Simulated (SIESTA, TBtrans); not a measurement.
# Transport through 17 atomic layers of GaP(001), P-terminated, between Pt(100) leads (relaxed at zero bias, lead layers held), part 3 of 3

A study of how the conductance of 17 atomic layers of GaP(001), P-terminated, between Pt(100) leads (relaxed at zero bias, lead layers held) changes with the level of theory. The current runs along the third cell vector; the first and last atoms are layers of the leads.

SIESTA 5.4.2 and TBtrans 5.4.2; PBE, numerical atomic orbitals (DZP), PseudoDojo norm-conserving files converted to PSML; other levels are named step by step (the session's first sound run).

So far, conductance (G₀): step 5 (transmission at zero bias, case PBE, DZP, periodic) 0.00211. Also open channels of the lead: step 5 4.12.

**6. Self-consistent junction, 0 V, case basis SZP**

This step: PBE, numerical atomic orbitals (SZP), PseudoDojo norm-conserving files converted to PSML; periodic run of the junction (SIESTA 5.4.2).

Changed here: basis SZP. A smaller basis is cheaper as a rule and a larger one more complete; the conductance shows what that is worth. The electrode was run again at this level first.

Contents of DEV.fdf:

```
SystemLabel DEV
NumberOfAtoms 43
NumberOfSpecies 3
%block ChemicalSpeciesLabel
  1 78 Pt
  2 15 P
  3 31 Ga
%endblock ChemicalSpeciesLabel
LatticeConstant 1.0 Ang
%block LatticeVectors
  3.970000 0.000000 0.000000
  0.000000 3.970000 0.000000
  0.000000 0.000000 48.556437
%endblock LatticeVectors
AtomicCoordinatesFormat Ang
%block AtomicCoordinatesAndAtomicSpecies
  0.000000 0.000000 0.992500 1
  1.985000 1.985000 0.992500 1
  1.985000 0.000000 2.977500 1
  0.000000 1.985000 2.977500 1
  0.000000 0.000000 4.962500 1
  1.985000 1.985000 4.962500 1
  1.985000 0.000000 6.947500 1
  0.000000 1.985000 6.947500 1
  -0.000000 -0.000000 8.951507 1
  1.985000 1.985000 8.895652 1
  1.985000 -0.000000 10.936824 1
  -0.000000 1.985000 11.033710 1
  0.000000 0.000000 12.353571 2
  1.985000 -0.000000 13.820057 3
  1.985000 1.985000 15.151385 2
  0.000000 1.985000 16.513720 3
  0.000000 0.000000 17.869244 2
  1.985000 0.000000 19.225074 3
  1.985000 1.985000 20.577459 2
  -0.000000 1.985000 21.931733 3
  0.000000 0.000000 23.285522 2
  1.985000 -0.000000 24.639040 3
  1.985000 1.985000 25.993675 2
  -0.000000 1.985000 27.345980 3
  0.000000 0.000000 28.702075 2
  1.985000 -0.000000 30.057819 3
  1.985000 1.985000 31.420205 2
  0.000000 1.985000 32.751204 3
  0.000000 0.000000 34.217752 2
  1.985000 0.000000 35.539363 1
  -0.000000 1.985000 35.633562 1
  0.000000 0.000000 37.624456 1
  1.985000 1.985000 37.680116 1
  1.985000 0.000000 39.645305 1
  -0.000000 1.985000 39.627147 1
  0.000000 0.000000 41.608937 1
  1.985000 1.985000 41.608937 1
  1.985000 0.000000 43.593937 1
  0.000000 1.985000 43.593937 1
  0.000000 0.000000 45.578937 1
  1.985000 1.985000 45.578937 1
  1.985000 0.000000 47.563937 1
  0.000000 1.985000 47.563937 1
%endblock AtomicCoordinatesAndAtomicSpecies
XC.Functional GGA
XC.Authors PBE
PAO.BasisSize SZP
PAO.EnergyShift 0.01 Ry
PAO.SplitNorm 0.15
Mesh.Cutoff 300 Ry
ElectronicTemperature 300 K
Spin non-polarized
MaxSCFIterations 200
SCF.MustConverge true
SCF.DM.Tolerance 0.0001
SCF.H.Tolerance 0.001 eV
SCF.Mixer.Method Pulay
SCF.Mixer.Weight 0.05
SCF.Mixer.History 10
WriteMullikenPop 1
%block kgrid.MonkhorstPack
  8 0 0 0.0
  0 8 0 0.0
  0 0 2 0.0
%endblock kgrid.MonkhorstPack
%block TS.Elecs
  Left
  Right
%endblock TS.Elecs
%block TS.Elec.Left
  HS ELEC.TSHS
  DM-init bulk
  chemical-potential Left
  semi-inf-direction -A3
  electrode-position 1
  bulk true
  Eta 0.0001 eV
  Out-of-core true
  tbt.Out-of-core false
%endblock TS.Elec.Left
%block TS.Elec.Right
  HS ELEC.TSHS
  DM-init bulk
  chemical-potential Right
  semi-inf-direction +A3
  electrode-position end -1
  bulk true
  Eta 0.0001 eV
  Out-of-core true
  tbt.Out-of-core false
%endblock TS.Elec.Right
%block TS.ChemPots
  Left
  Right
%endblock TS.ChemPots
%block TS.ChemPot.Left
  mu V/2
  contour.eq
    begin
      C-Left
      T-Left
    end
%endblock TS.ChemPot.Left
%block TS.Contour.C-Left
  part circle
  from -120.0 eV + V/2 to -10 kT + V/2
  points 40
  method g-legendre
%endblock TS.Contour.C-Left
%block TS.Contour.T-Left
  part tail
  from prev to inf
  points 10
  method g-fermi
%endblock TS.Contour.T-Left
%block TS.ChemPot.Right
  mu -V/2
  contour.eq
    begin
      C-Right
      T-Right
    end
%endblock TS.ChemPot.Right
%block TS.Contour.C-Right
  part circle
  from -120.0 eV - V/2 to -10 kT - V/2
  points 40
  method g-legendre
%endblock TS.Contour.C-Right
%block TS.Contour.T-Right
  part tail
  from prev to inf
  points 10
  method g-fermi
%endblock TS.Contour.T-Right
TS.Elecs.Neglect.Principal true
TS.Contours.Eq.Pole 2.5 eV
%block TS.Contours.nEq
  neq
%endblock TS.Contours.nEq
%block TS.Contour.nEq.neq
  part line
  from -|V|/2 - 5 kT to |V|/2 + 5 kT
  delta 0.02 eV
  method mid-rule
%endblock TS.Contour.nEq.neq
Diag.ParallelOverK true
SaveElectrostaticPotential true
DM.UseSaveDM true
SolutionMethod diagon
TS.HS.Save true
```

Command:

```sh
OMP_NUM_THREADS=1 mpirun -n 4 siesta DEV.fdf > szp.scf0.out
```

Log:

```text
[...]
initatomlists: Number of atoms, orbitals, and projectors:     43   531  1138
siesta: k-grid: Number of k-points = 77
Attempting to read DM from file... Failed...
InitMesh: MESH = 48 x 48 x 512 = 1179648
[...]
iscf     Eharris(eV)        E_KS(eV)     FreeEng(eV)     dDmax    Ef(eV) dHmax(eV)
[...]
scf:   41  -110697.219029  -110697.219029  -110697.330437  0.000045 -2.855562  0.002253
   scf:   42  -110697.219028  -110697.219029  -110697.330437  0.000032 -2.855512  0.002105
   scf:   43  -110697.219028  -110697.219029  -110697.330437  0.000012 -2.855535  0.001560
   scf:   44  -110697.219028  -110697.219028  -110697.330437  0.000006 -2.855542  0.000854
[...]
SCF Convergence by DM+H criterion
max |DM_out - DM_in|         :     0.0000063269
max |H_out - H_in|      (eV) :     0.0008542664
SCF cycle converged after 44 iterations
siesta:         Total = -110697.219028
siesta:         Fermi =      -2.855542
Job completed
```

Wall time 9.6 min (4 MPI ranks of Arm Neoverse V2, shared host); peak memory 1.5 GiB.

Numbers from this step:

```yaml
free_energy: -110697.3304 eV
fermi_energy: -2.856 eV
orbitals: 531
lead_step: 0.002810 eV
```

Counted from each run's Fermi level, the end layer's on-site energies lie 0.0028 eV from those of the bulk electrode, a small step on average. The largest force on an atom between the electrode layers is 0.36 eV/Å.

**7. T(E) at 0 V, case basis SZP**

This step: PBE, numerical atomic orbitals (SZP), PseudoDojo norm-conserving files converted to PSML; Hamiltonian of the periodic cell between leads' self-energies (TBtrans 5.4.2).

Contents of TBT.fdf:

```
TS.Voltage 0 eV
TBT.HS DEV.TSHS
%block TBT.k
  14 0 0 0.0
  0 14 0 0.0
  0 0 1 0.0
%endblock TBT.k
%block TBT.Contour.line
  from -1.02 eV to 1.02 eV
  delta 0.04 eV
  method mid-rule
%endblock TBT.Contour.line
TBT.T.Bulk true
TBT.DOS.Gf true
TBT.T.Eig 0
TBT.Elecs.Eta 0.0001 eV
%include DEV.fdf
```

Command:

```sh
OMP_NUM_THREADS=1 mpirun -n 4 tbtrans TBT.fdf > szp.tbt0.out
```

Log:

```text
[set-up: chosen lines alone; mixer, timer, moment and ruler lines and repeats of a warning are left out throughout]
                           *  WELCOME TO TBtrans  *
reinit: Reading from file TBT.fdf
reinit: System Label: DEV
tbt: Number of transport k-points = 100
tbt: Electronic temperature (reference)             =  300.0000 K
tbt: No applied bias
tbt:           >> Electrodes <<
tbt: >> Left
tbt:   Chemical shift                               =    0.000000 eV
tbt:   Electronic temperature                       =  300.000000 K
[...]
tbt:   Electronic temperature                       =  300.000000 K
tbt:   Electrode self-energy imaginary Eta          =  0.1000E-03 eV
ts:              >> TBtrans contour <<
 Left principal cell is perfect!
 Right principal cell is perfect!
Region (27): [A]-device
  [ 9 -- 35 ]
  [ 1 -- 8 ]
  [ 9 -- 14 ]
  [ 36 -- 43 ]
  [ 29 -- 35 ]
Region (5): [TRI] device region
tbt: [memory] sum of electrode and sparse: 10.816 MB
tbt: Estimated file size of DEV.TBT.nc: 10.399 MB
[...]
Currents (ensure entire Fermi function window):
Left -> Right, V [V] / I [A]:  0.00000     V /  0.00000     A
Left -> Right, V [V] / P [W]:  0.00000     V /  0.00000     W
```

The job ended after 2.6 min (4 MPI ranks; peak memory 0.22 GiB).

This step gave:

```
transmission at the Fermi level : 0.001865
open channels of the lead       : 4.175
conductance                     : 0.001883 G₀
conductance per area            : 9.26e11 S/m²
```

One spin. Table of transmission by energy, zero at the Fermi level:

```csv
energy (eV),transmission
-1.000,0.00451
-0.960,0.00400
-0.880,0.00329
-0.840,0.00287
-0.800,0.00250
-0.720,0.00216
-0.680,0.00204
-0.640,0.00194
-0.560,0.00185
-0.520,0.00186
-0.440,0.00170
-0.400,0.00170
-0.360,0.00169
-0.280,0.00170
-0.240,0.00178
-0.200,0.00176
-0.120,0.00180
-0.080,0.00180
-0.040,0.00178
0.000,0.00187
0.040,0.00193
0.080,0.00207
0.120,0.00224
0.200,0.00301
0.240,0.00276
0.280,0.0209
0.360,0.00190
0.400,0.00204
0.440,0.00218
0.520,0.00262
0.560,0.00305
0.640,0.00488
0.680,0.00679
0.720,0.0131
0.800,0.0331
0.840,0.0435
0.880,0.0352
0.960,0.0446
1.000,0.0549
```

The conductance is 0.00188 G0, 11 % under that of the case PBE, DZP, periodic. A single transverse k-point gives 42 % of T at the Fermi level, so the value hangs on the mesh. Per area that is a resistance of 1.08 Ω µm².

**8. Levels compared**

This step: transmission of one junction over levels of basis, functional and code, with cost (SIESTA post-processed).

The levels are set side by side. They share one geometry, unless a row names other leads, so they differ by the settings that each row names.

Times from shared hosts. Ladder, by row:

```csv
level,program,"T at E_F, sum over listed spins",conductance (G0),r.m.s. of T(E) from the first row,"core-minutes, all zero-bias steps"
"PBE, DZP, periodic",TBtrans,0.002067,0.002112,0,126.2
basis SZP,TBtrans,0.001865,0.001883,0.004875,49.45
```

1e-10 stands for smaller values and for energies where a level's lead has no channel. Transmission against energy, zero at the Fermi level:

```csv
energy (eV),"PBE, DZP, periodic",basis SZP
-1.000,0.00557,0.00451
-0.960,0.00492,0.00400
-0.880,0.00369,0.00329
-0.840,0.00314,0.00287
-0.800,0.00280,0.00250
-0.720,0.00241,0.00216
-0.680,0.00228,0.00204
-0.640,0.00218,0.00194
-0.560,0.00209,0.00185
-0.520,0.00216,0.00186
-0.440,0.00194,0.00170
-0.400,0.00195,0.00170
-0.360,0.00194,0.00169
-0.280,0.00194,0.00170
-0.240,0.00200,0.00178
-0.200,0.00202,0.00176
-0.120,0.00204,0.00180
-0.080,0.00203,0.00180
-0.040,0.00198,0.00178
0.000,0.00207,0.00187
0.040,0.00214,0.00193
0.080,0.00253,0.00207
0.120,0.00258,0.00224
0.200,0.00352,0.00301
0.240,0.00324,0.00276
0.280,0.0222,0.0209
0.360,0.00236,0.00190
0.400,0.00242,0.00204
0.440,0.00257,0.00218
0.520,0.00317,0.00262
0.560,0.00359,0.00305
0.640,0.00618,0.00488
0.680,0.00908,0.00679
0.720,0.0227,0.0131
0.800,0.0417,0.0331
0.840,0.0534,0.0435
0.880,0.0341,0.0352
0.960,0.0493,0.0446
1.000,0.0833,0.0549
```

**9. What came out**

```yaml
conductance_pbe_dzp_periodic: 0.00211 G₀
conductance_basis_szp: 0.00188 G₀
largest_force_component_left_on_a_free_atom_in_the_relaxation_shown_at_its_settings: 0.0446 eV/Å
```

**Reading.** The conductance is 0.00211 G0 by PBE, DZP, periodic and spans 0.00188 (basis SZP) to 0.00211 G0 (PBE, DZP, periodic) over the 2 levels of the ladder counted here; side tests aren't counted. So the choice hardly matters here. In the case PBE, DZP, periodic the junction passes 0.052 % of what the lead's channels allow, which is tunnelling. Among rungs that give a conductance the cost spans 49 to 126 core-minutes on shared hosts, where costs within about 30 % count as alike and the number of cycles enters too; no other level comes within 10 % of the conductance by PBE, DZP, periodic. In the case PBE, DZP, periodic T(E) doesn't run one way near the Fermi level; it lies from 0.0020 to 0.0025 within 0.08 eV. The transverse mesh and the energy step were not refined, so the conductance is not shown to be converged. The barrier is strained to the lead's lattice, with one termination and registry; semilocal functionals give it too small a gap. Spin-orbit coupling is left out. Of the session's 8 records, 1 is not shown: repeated electrode runs and relaxations, cycles of the same form as earlier ones, some side tests of settings, or summaries that rest on unsound runs.

[Logs are printed without paths, hosts, clocks, repeated set-up lines and the standing remarks that a program may print on its own settings, such as how far it seeks lower states.]

[Hosts, paths, dates, database ids (printed as entryN), source tags and the programs' standing remarks are cut or masked in the printed files.]

[The hand estimate by Mott's formula is printed only where it lies within 25 % of the full integral.]
